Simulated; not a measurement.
# Sr chain started as a strip of triangles: one chain at several levels of theory

How many channels does the Sr chain started as a strip of triangles carry, and how sure is the answer?

Calculated with an electronic-structure code; DFT PBE, plane waves, PAW; relaxation of a chain's period, in the first sound run; inputs show where later runs differ.

## (1) Starting point

The cell holds 2 atoms: 2 Sr. Its edges and angles: a = 13.500 Å, b = 12.000 Å, c = 3.816 Å, α = 90.0°, β = 90.0°, γ = 90.0°. Vacuum lies along a and b. The structure's axis is c.

Coordinates:

```cif
data_structure
_symmetry_space_group_name_H-M 'P 1'
_symmetry_Int_Tables_number 1
_cell_length_a 13.5000
_cell_length_b 12.0000
_cell_length_c 3.8161
_cell_angle_alpha 90.000
_cell_angle_beta 90.000
_cell_angle_gamma 90.000
_cell_volume 618.22
loop_
_atom_site_label
_atom_site_type_symbol
_atom_site_fract_x
_atom_site_fract_y
_atom_site_fract_z
_atom_site_occupancy
Sr1 Sr 0.37924 0.50000 0.00000 1
Sr2 Sr 0.62076 0.50000 0.50000 1
```

## (2) The relaxed wire, level PBE, cutoff 420 eV

Band widths follow the bond lengths, so the chain is relaxed first. The atoms and the third cell vector are free; the box across stays fixed as vacuum. Moments are seeded so that a magnetic state can form if it lies lower. A Fermi-Dirac smearing is set since the result may be a metal. The pressure printed is a third of the stress's trace over the whole box, vacuum included; only the stress along the axis is relaxed.

input.yaml reads:

```yaml
crystal:
  lattice:
    - [13.5, 0.0, 0.0]
    - [0.0, 12.0, 0.0]
    - [0.0, 0.0, 3.81615]
  atoms:
    - { symbol: Sr, position: [0.379244444, 0.5, 0.0], spin: 0.5 }
    - { symbol: Sr, position: [0.620755556, 0.5, 0.5], spin: 0.5 }
magnetization:
  spin_polarized: true
kpoints:
  mp_grid: { grid: [1, 1, 21] }
scf:
  occupations: { method: fermi_dirac, width: 0.05 }
hamiltonian:
  xc: pbe
relax:
  cell: { fix: [a, b, alpha, beta, gamma] }
  max_steps: 60
```

The run is started by

```
dft run input.yaml --threads 4 --pin off --max-ram 16384MiB --backend cpu --events-out ev --progress --plain --runs-dir out
```

Numbers of over 12 decimals in the logs are rounded to 6 here.

Output:

```text
Engine: dft, aarch64-unknown-linux-gnu
Pseudopotentials: kind: paw
Pseudopotential: Sr, paw, valence charge 10, recommended cutoff 420 eV (normal), Sr.paw
Functional definition: PBE
  parameter kappa = 0.804
  parameter beta = 0.066725
  exchange = pbe_x(kappa = kappa, mu = beta*pi^2/3)
  correlation = pbe_c(beta = beta)
Crystal: 2 atoms, lattice volume = 618.216 Å³
Basis set: ecut = 420 eV, 12097 PW (Γ), exchange–correlation on 192×162×54 points (8 copies of the dense FFT grid, shifted against one another)
Bands: 15, of which v1, the nominal top of the filled ones, is band 10 counted from 1 (9 counted from 0)
Symmetry: 8 space group operations
Space group: Pmma (ITA 51), of the structure as read, at distance tolerance 8.5e-5 Å
Magnetic group: BNS 51.289 (UNI 387), of the structure as read, at distance tolerance 8.5e-5 Å
k-points: 11 of 21
Non-local potential: Sr, projectors of the file, l = 0: 3, l = 1: 2, l = 2: 2
PAW form: soft (Blöchl's): semilocal exchange-correlation on the pseudo side does not see the compensation charge
PAW one-centre angular grid: Sr, 110 points (default); XC on 64 Gauss nodes
Initial density: superposition of atomic densities (neutral atoms: chi_scale 0, normalization atom)
Starting moments: Σ|m| = 1 μB on 2 of 2 sites
Initial wavefunctions: pseudopotential atomic-orbital guess
Functional: x = pbe(κ = 0.804, μ = 0.219515), c = pbe(β = 0.066725)
SCF iter   1: F=—  HF=-7086.812636 eV  |F-HF|=—  |Δ(HF+E_count)|=         —  Δρ=7.01e-3 (↑6.12e-3 ↓7.01e-3)  dr2=3.75e0  dr2_m=1.17e-1  M=0.317 μB ∫|m|=0.318 μB  β_m=0.30  ethr=3.10e-3  ⟨swp⟩=11.5  Hψ=2987  notcnv=0
preconditioner: auto → LDOS  [metal: Δε(μ)=0.034 eV  Ē_g=2.131 eV  σ=0.050 eV  W_gap=0.16  n_scr=30 (ndim 8)  ℏωp=3.0 eV  f_vac=0.625  D(μ)=4.22/eV (n_scr^D=16)]
spin=Collinear: LDOS preconditioning applied to the charge; magnetization (m = ρ↑ − ρ↓) channel mixes plain (no charge-response kernel on spin).
SCF iter   2: F=—  HF=-7086.411008 eV  |F-HF|=—  |Δ(HF+E_count)|=   4.02e-1  Δρ=4.84e-3 (↑4.30e-3 ↓4.84e-3)  dr2=1.71e0  dr2_m=5.96e-2  M=0.333 μB ∫|m|=0.334 μB  β_m=0.30  ethr=3.10e-3  ⟨swp⟩=3.0  Hψ=615  notcnv=0
SCF iter   3: F=—  HF=-7086.130091 eV  |F-HF|=—  |Δ(HF+E_count)|=   2.81e-1  Δρ=2.78e-3 (↑2.78e-3 ↓2.41e-3)  dr2=8.30e-2  dr2_m=3.04e-2  M=0.376 μB ∫|m|=0.377 μB  β_m=0.30  ethr=3.10e-3  ⟨swp⟩=4.7  Hψ=747  notcnv=0  defer=1
SCF iter   4: F=—  HF=-7086.160659 eV  |F-HF|=—  |Δ(HF+E_count)|=   3.06e-2  Δρ=1.83e-3 (↑1.72e-3 ↓1.83e-3)  dr2=7.72e-2  dr2_m=1.52e-2  M=0.410 μB ∫|m|=0.411 μB  β_m=0.30  ethr=4.15e-4  ⟨swp⟩=3.5  Hψ=763  notcnv=0
SCF iter   5: F=—  HF=-7086.159887 eV  |F-HF|=—  |Δ(HF+E_count)|=   7.72e-4  Δρ=1.22e-3 (↑1.21e-3 ↓1.22e-3)  dr2=5.97e-3  dr2_m=7.71e-3  M=0.463 μB ∫|m|=0.464 μB  β_m=0.30  ethr=3.86e-4  ⟨swp⟩=3.0  Hψ=516  notcnv=0
SCF iter   6: F=—  HF=-7086.167984 eV  |F-HF|=—  |Δ(HF+E_count)|=   8.10e-3  Δρ=8.62e-4 (↑8.41e-4 ↓8.62e-4)  dr2=1.05e-3  dr2_m=4.01e-3  M=0.495 μB ∫|m|=0.495 μB  β_m=0.30  ethr=2.98e-5  ⟨swp⟩=2.8  Hψ=634  notcnv=0
SCF iter   7: F=—  HF=-7086.172450 eV  |F-HF|=—  |Δ(HF+E_count)|=   4.47e-3  Δρ=6.31e-4 (↑6.31e-4 ↓6.28e-4)  dr2=5.41e-4  dr2_m=2.16e-3  M=0.528 μB ∫|m|=0.529 μB  β_m=0.30  ethr=5.27e-6  ⟨swp⟩=2.0  Hψ=402  notcnv=0
SCF iter   8: F=—  HF=-7086.176092 eV  |F-HF|=—  |Δ(HF+E_count)|=   3.64e-3  Δρ=4.97e-4 (↑4.97e-4 ↓4.34e-4)  dr2=4.66e-4  dr2_m=1.21e-3  M=0.551 μB ∫|m|=0.554 μB  β_m=0.30  ethr=2.71e-6  ⟨swp⟩=3.2  Hψ=566  notcnv=0
SCF iter   9: F=—  HF=-7086.178521 eV  |F-HF|=—  |Δ(HF+E_count)|=   2.43e-3  Δρ=3.70e-4 (↑3.70e-4 ↓3.37e-4)  dr2=1.98e-4  dr2_m=7.01e-4  M=0.571 μB ∫|m|=0.575 μB  β_m=1.00  ethr=2.33e-6  ⟨swp⟩=2.2  Hψ=407  notcnv=0
SCF iter  10: F=—  HF=-7086.183491 eV  |F-HF|=—  |Δ(HF+E_count)|=   4.97e-3  Δρ=1.94e-4 (↑1.94e-4 ↓1.47e-4)  dr2=6.04e-4  dr2_m=1.38e-4  M=0.629 μB ∫|m|=0.638 μB  β_m=1.00  ethr=9.91e-7  ⟨swp⟩=3.2  Hψ=653  notcnv=0
SCF iter  11: F=—  HF=-7086.185481 eV  |F-HF|=—  |Δ(HF+E_count)|=   1.99e-3  Δρ=2.60e-4 (↑2.60e-4 ↓1.79e-4)  dr2=3.83e-3  dr2_m=9.63e-5  M=0.670 μB ∫|m|=0.682 μB  β_m=1.00  ethr=9.91e-7  ⟨swp⟩=3.7  Hψ=616  notcnv=0
SCF iter  12: F=—  HF=-7086.185929 eV  |F-HF|=—  |Δ(HF+E_count)|=   4.49e-4  Δρ=2.23e-4 (↑2.23e-4 ↓1.76e-4)  dr2=3.59e-3  dr2_m=4.87e-5  M=0.690 μB ∫|m|=0.704 μB  β_m=1.00  ethr=9.91e-7  ⟨swp⟩=2.4  Hψ=431  notcnv=0
SCF iter  13: F=—  HF=-7086.185518 eV  |F-HF|=—  |Δ(HF+E_count)|=   4.11e-4  Δρ=8.06e-5 (↑7.39e-5 ↓8.06e-5)  dr2=4.74e-4  dr2_m=1.18e-5  M=0.693 μB ∫|m|=0.709 μB  β_m=1.00  ethr=9.91e-7  ⟨swp⟩=3.4  Hψ=630  notcnv=0
SCF iter  14: F=—  HF=-7086.185647 eV  |F-HF|=—  |Δ(HF+E_count)|=   1.29e-4  Δρ=9.29e-5 (↑9.29e-5 ↓8.87e-5)  dr2=7.40e-4  dr2_m=9.24e-6  M=0.701 μB ∫|m|=0.718 μB  β_m=0.30  ethr=9.91e-7  ⟨swp⟩=2.0  Hψ=373  notcnv=0
Mixer restart at iter 14: flushing history
spin-set hold released at iteration 14 (site moments contracting): the magnetisation degrees of freedom join the quasi-Newton model from the next iteration; the mixer history was flushed
SCF iter  15: F=—  HF=-7086.185607 eV  |F-HF|=—  |Δ(HF+E_count)|=   3.93e-5  Δρ=7.16e-5 (↑6.81e-5 ↓7.16e-5)  dr2=4.47e-4  dr2_m=6.35e-6  M=0.702 μB ∫|m|=0.719 μB  β_m=0.65  ethr=9.91e-7  ⟨swp⟩=1.3  Hψ=336  notcnv=0
SCF iter  16: F=—  HF=-7086.185571 eV  |F-HF|=—  |Δ(HF+E_count)|=   3.65e-5  Δρ=2.20e-5 (↑1.94e-5 ↓2.20e-5)  dr2=7.26e-6  dr2_m=1.73e-6  M=0.706 μB ∫|m|=0.724 μB  β_m=0.82  ethr=9.91e-7  ⟨swp⟩=2.4  Hψ=465  notcnv=0
SCF iter  17: F=—  HF=-7086.185577 eV  |F-HF|=—  |Δ(HF+E_count)|=   5.86e-6  Δρ=1.32e-5 (↑1.32e-5 ↓1.08e-5)  dr2=8.76e-7  dr2_m=7.21e-7  M=0.709 μB ∫|m|=0.726 μB  β_m=0.91  ethr=3.63e-8  ⟨swp⟩=2.6  Hψ=555  notcnv=0
SCF iter  18: F=—  HF=-7086.185585 eV  |F-HF|=—  |Δ(HF+E_count)|=   8.33e-6  Δρ=8.43e-6 (↑8.19e-6 ↓8.43e-6)  dr2=6.24e-7  dr2_m=3.55e-7  M=0.712 μB ∫|m|=0.729 μB  β_m=0.96  ethr=4.38e-9  ⟨swp⟩=3.4  Hψ=651  notcnv=0
SCF iter  19: F=—  HF=-7086.185590 eV  |F-HF|=—  |Δ(HF+E_count)|=   4.53e-6  Δρ=5.80e-6 (↑5.16e-6 ↓5.80e-6)  dr2=8.19e-8  dr2_m=1.58e-7  M=0.715 μB ∫|m|=0.732 μB  β_m=0.98  ethr=5.00e-10  ⟨swp⟩=3.8  Hψ=1548  notcnv=0
SCF iter  20: F=—  HF=-7086.185593 eV  |F-HF|=—  |Δ(HF+E_count)|=   3.00e-6  Δρ=2.99e-6 (↑2.53e-6 ↓2.99e-6)  dr2=6.74e-8  dr2_m=3.50e-8  M=0.719 μB ∫|m|=0.735 μB  β_m=0.99  ethr=4.09e-10  ⟨swp⟩=6.6  Hψ=1380  notcnv=0
SCF iter  21: F=—  HF=-7086.185593 eV  |F-HF|=—  |Δ(HF+E_count)|=   7.76e-7  Δρ=8.60e-7 (↑8.60e-7 ↓7.58e-7)  dr2=8.14e-9  dr2_m=2.09e-9  M=0.721 μB ∫|m|=0.738 μB  β_m=0.97  ethr=3.37e-10  ⟨swp⟩=6.3  Hψ=1333  notcnv=0
[...]
iter 9 did not close the SCF: its close was put off for a magnetic moment that had not settled (scf_convergence_deferred on its scf_iter line)
SCF iter   9: F=-7086.379711 eV  HF=-7086.379711 eV  |F-HF|=6.77e-8  |Δ(HF+E_count)|=   5.61e-7  Δρ=1.57e-6 (↑1.42e-6 ↓1.57e-6)  dr2=7.14e-9  dr2_m=1.26e-8  M=0.362 μB ∫|m|=0.412 μB  β_m=0.99  ethr=2.02e-10  ⟨swp⟩=2.5  Hψ=1253  notcnv=0
iter 10 did not close the SCF: its close was put off for a magnetic moment that had not settled (scf_convergence_deferred on its scf_iter line)
SCF iter  10: F=-7086.379712 eV  HF=-7086.379712 eV  |F-HF|=1.01e-8  |Δ(HF+E_count)|=   2.03e-7  Δρ=5.72e-7 (↑4.82e-7 ↓5.72e-7)  dr2=1.91e-9  dr2_m=1.51e-9  M=0.361 μB ∫|m|=0.411 μB  β_m=1.00  ethr=3.57e-11  ⟨swp⟩=2.0  Hψ=1202  notcnv=0
iter 11 did not close the SCF: its close was put off for a magnetic moment that had not settled (scf_convergence_deferred on its scf_iter line)
SCF iter  11: F=-7086.379712 eV  HF=-7086.379712 eV  |F-HF|=1.23e-9  |Δ(HF+E_count)|=   2.82e-8  Δρ=1.76e-7 (↑1.43e-7 ↓1.76e-7)  dr2=2.74e-10  dr2_m=1.26e-10  M=0.361 μB ∫|m|=0.411 μB  β_m=1.00  ethr=9.55e-12  ⟨swp⟩=1.1  Hψ=1074  notcnv=0
SCF iter  12: F=-7086.379712 eV  HF=-7086.379712 eV  |F-HF|=1.86e-10  |Δ(HF+E_count)|=   3.31e-9  Δρ=6.23e-8 (↑6.23e-8 ↓5.54e-8)  dr2=8.77e-12  dr2_m=1.98e-11  M=0.361 μB ∫|m|=0.411 μB  ethr=1.37e-12  ⟨swp⟩=1.0  Hψ=1060  notcnv=0
SCF 3 converged in 12 iterations: F = -7086.379712 eV  dr2 = 8.77e-12
relax step   3: F+E_penalty+E_count = -7086.37971163 eV  Δ(F+E_penalty+E_count) = -9.302e-2 eV  max|allowed force component| = 2.907e-2 eV/Å  Δτ_max = 0.0599 Å  P = +0.103 GPa  Ω = 661.833 Å³  energy of the carried Pulay correction = -7.298e-5 eV  fix = [a, b, alpha, beta, gamma]  reactions: a +0.057, b +0.002 GPa  (12 SCF iters, dr2 threshold 2.00e-7 eV, accepted)
[...]
relax step   4: F+E_penalty+E_count = -7086.40278649 eV  Δ(F+E_penalty+E_count) = -2.307e-2 eV  max|allowed force component| = 1.707e-4 eV/Å  Δτ_max = 0.0100 Å  P = +0.012 GPa  Ω = 692.744 Å³  energy of the carried Pulay correction = -1.218e-4 eV  fix = [a, b, alpha, beta, gamma]  reactions: a +0.034, b -0.002 GPa  (12 SCF iters, dr2 threshold 1.58e-7 eV, accepted)
Basis set: ecut = 420 eV, 13527 PW (Γ), exchange–correlation on 192×162×60 points (8 copies of the dense FFT grid, shifted against one another)
Initial wavefunctions: pseudopotential atomic-orbital guess (no wavefunctions were taken with the density)
iter 1 solved again at ethr=1.92e-5 eV; its pass at ethr=3.10e-3 eV (dr2=3.85e-3 eV) is discarded
SCF iter   1: F=—  HF=-7086.402991 eV  |F-HF|=—  |Δ(HF+E_count)|=         —  Δρ=1.20e-5 (↑1.20e-5 ↓1.17e-5)  dr2=8.26e-7  dr2_m=6.93e-10  M=0.189 μB ∫|m|=0.227 μB  β_m=0.30  ethr=1.92e-5  ⟨swp⟩=3.1  Hψ=3584  notcnv=0
eigensolver tolerance schedule: the retry pair's looser diagonalisation over-reported the residual by 4657.85 of it (diagonalisation noise at an unbounded share of the residual, at the tolerance the schedule requests for it); recorded, not acted on — ethr = c·dr2/N_el stays at c = 1.0e-1
preconditioner: auto → LDOS  [metal: Δε(μ)=0.011 eV  Ē_g=1.857 eV  σ=0.050 eV  W_gap=0.06  n_scr=32 (ndim 8)  ℏωp=2.8 eV  f_vac=0.631  D(μ)=3.70/eV (n_scr^D=10)]
spin=Collinear: LDOS preconditioning applied to the charge; magnetization (m = ρ↑ − ρ↓) channel mixes plain (no charge-response kernel on spin).
SCF iter   2: F=—  HF=-7086.403043 eV  |F-HF|=—  |Δ(HF+E_count)|=   5.13e-5  Δρ=6.03e-6 (↑6.03e-6 ↓6.02e-6)  dr2=1.22e-7  dr2_m=1.57e-10  M=0.189 μB ∫|m|=0.227 μB  β_m=0.34  ethr=4.13e-9  ⟨swp⟩=3.8  Hψ=792  notcnv=0
SCF iter   3: F=—  HF=-7086.403044 eV  |F-HF|=—  |Δ(HF+E_count)|=   1.27e-6  Δρ=3.97e-6 (↑3.97e-6 ↓3.96e-6)  dr2=4.78e-8  dr2_m=7.55e-11  M=0.189 μB ∫|m|=0.227 μB  β_m=0.62  ethr=6.11e-10  ⟨swp⟩=2.9  Hψ=576  notcnv=0
SCF iter   4: F=—  HF=-7086.403045 eV  |F-HF|=—  |Δ(HF+E_count)|=   1.30e-6  Δρ=2.97e-7 (↑2.97e-7 ↓2.96e-7)  dr2=5.34e-10  dr2_m=2.05e-12  M=0.189 μB ∫|m|=0.227 μB  β_m=0.64  ethr=2.39e-10  ⟨swp⟩=2.4  Hψ=583  notcnv=0
SCF iter   5: F=—  HF=-7086.403045 eV  |F-HF|=—  |Δ(HF+E_count)|=   1.47e-7  Δρ=1.19e-7 (↑1.19e-7 ↓1.19e-7)  dr2=2.03e-10  dr2_m=1.07e-12  M=0.189 μB ∫|m|=0.227 μB  β_m=0.82  ethr=2.67e-12  ⟨swp⟩=4.6  Hψ=747  notcnv=0
SCF iter   6: F=—  HF=-7086.403045 eV  |F-HF|=—  |Δ(HF+E_count)|=  1.03e-10  Δρ=5.00e-8 (↑5.00e-8 ↓4.87e-8)  dr2=3.51e-11  dr2_m=5.42e-13  M=0.189 μB ∫|m|=0.227 μB  β_m=0.87  ethr=1.02e-12  ⟨swp⟩=3.5  Hψ=632  notcnv=0
SCF iter   7: F=-7086.403045 eV  HF=-7086.403045 eV  |F-HF|=3.00e-11  |Δ(HF+E_count)|=  4.17e-10  Δρ=2.31e-8 (↑2.31e-8 ↓2.18e-8)  dr2=7.62e-12  dr2_m=2.61e-13  M=0.189 μB ∫|m|=0.227 μB  ethr=1.00e-12  ⟨swp⟩=7.3  Hψ=1425  notcnv=0
SCF 5 converged in 7 iterations: F = -7086.403045 eV  dr2 = 7.62e-12
relax step   5: F+E_penalty+E_count = -7086.40304499 eV  Δ(F+E_penalty+E_count) = -2.585e-4 eV  max|allowed force component| = 1.306e-4 eV/Å  Δτ_max = 0.0000 Å  P = +0.012 GPa  Ω = 692.744 Å³  fix = [a, b, alpha, beta, gamma]  reactions: a +0.034, b -0.002 GPa  stress off target by 5.20e-3 GPa on what of the cell is left free  SCF on the basis re-selected at this cell (its energy is not comparable with the rows above)  (7 SCF iters)
basis re-selected at this cell: Δ(F+E_penalty+E_count) = -2.585e-4 eV, ΔP = +0.000 GPa vs the last step (what re-selecting the basis moved, of the pressure what is left beyond the Pulay correction that the steps carried, after the strain that the cell walked since its last selection, with what the two solves' SCF thresholds leave and, on support functions, any second-order correction that the steps lacked; it is no measure of the basis error at this ecutwfc). The dense FFT grid was sized anew with the basis: this SCF ran on 96×81×30 points, the steps before it on 96×81×27, so part of this shift can come from that change (see relax.cell in the input reference). [rest of the remark cut]
SCF converged after 7 iterations
Magnetization: 0.1891 μB (10.0946 up, 9.9054 down)
Absolute magnetization: 0.2270 μB (∫|ρ↑−ρ↓|, with the PAW one-centre terms)
Spin contamination: 0.0043 ħ² per cell (⟨S²⟩ above its minimum at these occupations)
Per-site moments (μB) at R_I (Å): [(0.022462, 1.703451), (0.022462, 1.703451)]
Free energy (F): -7086.403045 eV
Harris-Foulkes:  -7086.403045 eV  (|F-HF|=3.00e-11)
Internal energy: -7086.374207 eV  (E = F + TS)
E sigma→0 (E₀):  -7086.388626 eV
Entropy (-TS):   -0.028838 eV (-14.419 meV/atom)
Fermi energy:    -1.047852 eV
--- Per-component energies (eV) ---
  E_band       = -410.547950
  E_kinetic    = 478.322973
  E_local      = -3243.192618  (includes V_loc(G=0)·N_el)
  E_nonlocal   = 407.228258
  E_hartree    = 1171.529528
  E_xc         = -339.383128
  E_vxc        = -314.358184  (∫ρ·V_xc dr)
  E_paw        = -5389.585383  (= ΣΔE_a)
  E_vpaw       = -81.607465  (= ΣTr[D̂ρ^β])
  E_aug_tail   = -0.000002  (compensation charges beyond the density's cutoff)
  E_ewald      = -171.293835
  E_smearing   = -0.028838  (= −TS)
  E_closure    = 0.000000  (closes the sum)
  Σ components = -7086.403045   (vs F -7086.403045, Δ=0.00e0)
--- Forces (eV/Å), atoms counted from 1 ---
  atom   1  Sr    -0.00013061     0.00000000     0.00000000
  atom   2  Sr     0.00013061     0.00000000     0.00000000
  max |Σ_I F_I| component: 2.71e-20 eV/Å
--- Stress (GPa, compression-positive) ---
        0.034167       0.000000       0.000000
        0.000000      -0.002400       0.000000
        0.000000       0.000000       0.005196
  P = ⅓ Tr σ = 0.0123 GPa (0.123 kbar)
--- Relaxed structure (4 steps of the walk, 4 accepted, 1 SCFs on fresh bases) ---
  F+E_penalty+E_count = -7086.40304499 eV   max|allowed force component| = 1.306e-4 eV/Å   (the final SCF, on the basis selected at the relaxed cell)
  cell:  # Å, volume = 692.7439 Å³
    - [13.5, 0.0, 0.0]
    - [0.0, 12.0, 0.0]
    - [0.0, 0.0, 4.276197]
  atoms:
    - { symbol: Sr, position: [0.369149, 0.5, 0.0] }
    - { symbol: Sr, position: [0.630851, 0.5, 0.500000] }
```

The job ended after 31 s (4 threads of Arm Neoverse V2, shared host; peak memory 0.88 GiB).

Step by step:

```tsv
step	energy less that of the first step (eV)	largest force component (eV/Å)	pressure (GPa)	volume (Å³)
1	0.0000	0.4466	0.41	618.22
2	-0.1011	0.2021	0.27	631.48
3	-0.1941	0.0291	0.10	661.83
4	-0.2172	0.0002	0.01	692.74
5*	-0.2175	0.0001	0.01	692.74
```

Relaxation steps marked * repeat the geometry before them on a plane-wave basis chosen anew for their cell, so energy and pressure can jump there.

Forces are held to the 8 operations that the run works with; a distortion that breaks them can't arise in this run.

```tsv
cell as run	before	after	change
c (Å)	3.816	4.276	+12.1 %
```

The atoms that moved most (Å, along periodic axes as changes of fractional coordinates times the final cell, across vacuum about the mean position):

```tsv
atom	dx	dy	dz	length
Sr1	-0.136	0.000	0.000	0.136
Sr2	0.136	0.000	0.000	0.136
```

Final coordinates:

```xyz
2
Lattice="13.5000 0.0000 0.0000 0.0000 12.0000 0.0000 0.0000 0.0000 4.2762" Properties=species:S:1:pos:R:3
Sr    4.9835    6.0000    0.0000
Sr    8.5165    6.0000    2.1381
```

This step gave:

```
energy at zero smearing    : -7086.3886 eV
total moment               : 0.1891 μB
absolute moment            : 0.2270 μB
cell length along the wire : 4.276 Å
```

The cell's length comes to 4.276 Å with an absolute moment of 0.23 μB a cell. That is +12 % against the start, more than a small adjustment.

(Continued in part 2 of 3.)

[Logs are printed without paths, hosts, clocks, repeated set-up lines and the standing remarks that a program may print on its own settings, such as how far it seeks lower states.]

[Hosts, paths, dates, database ids (printed as entryN), source tags and the programs' standing remarks are cut or masked in the printed files.]
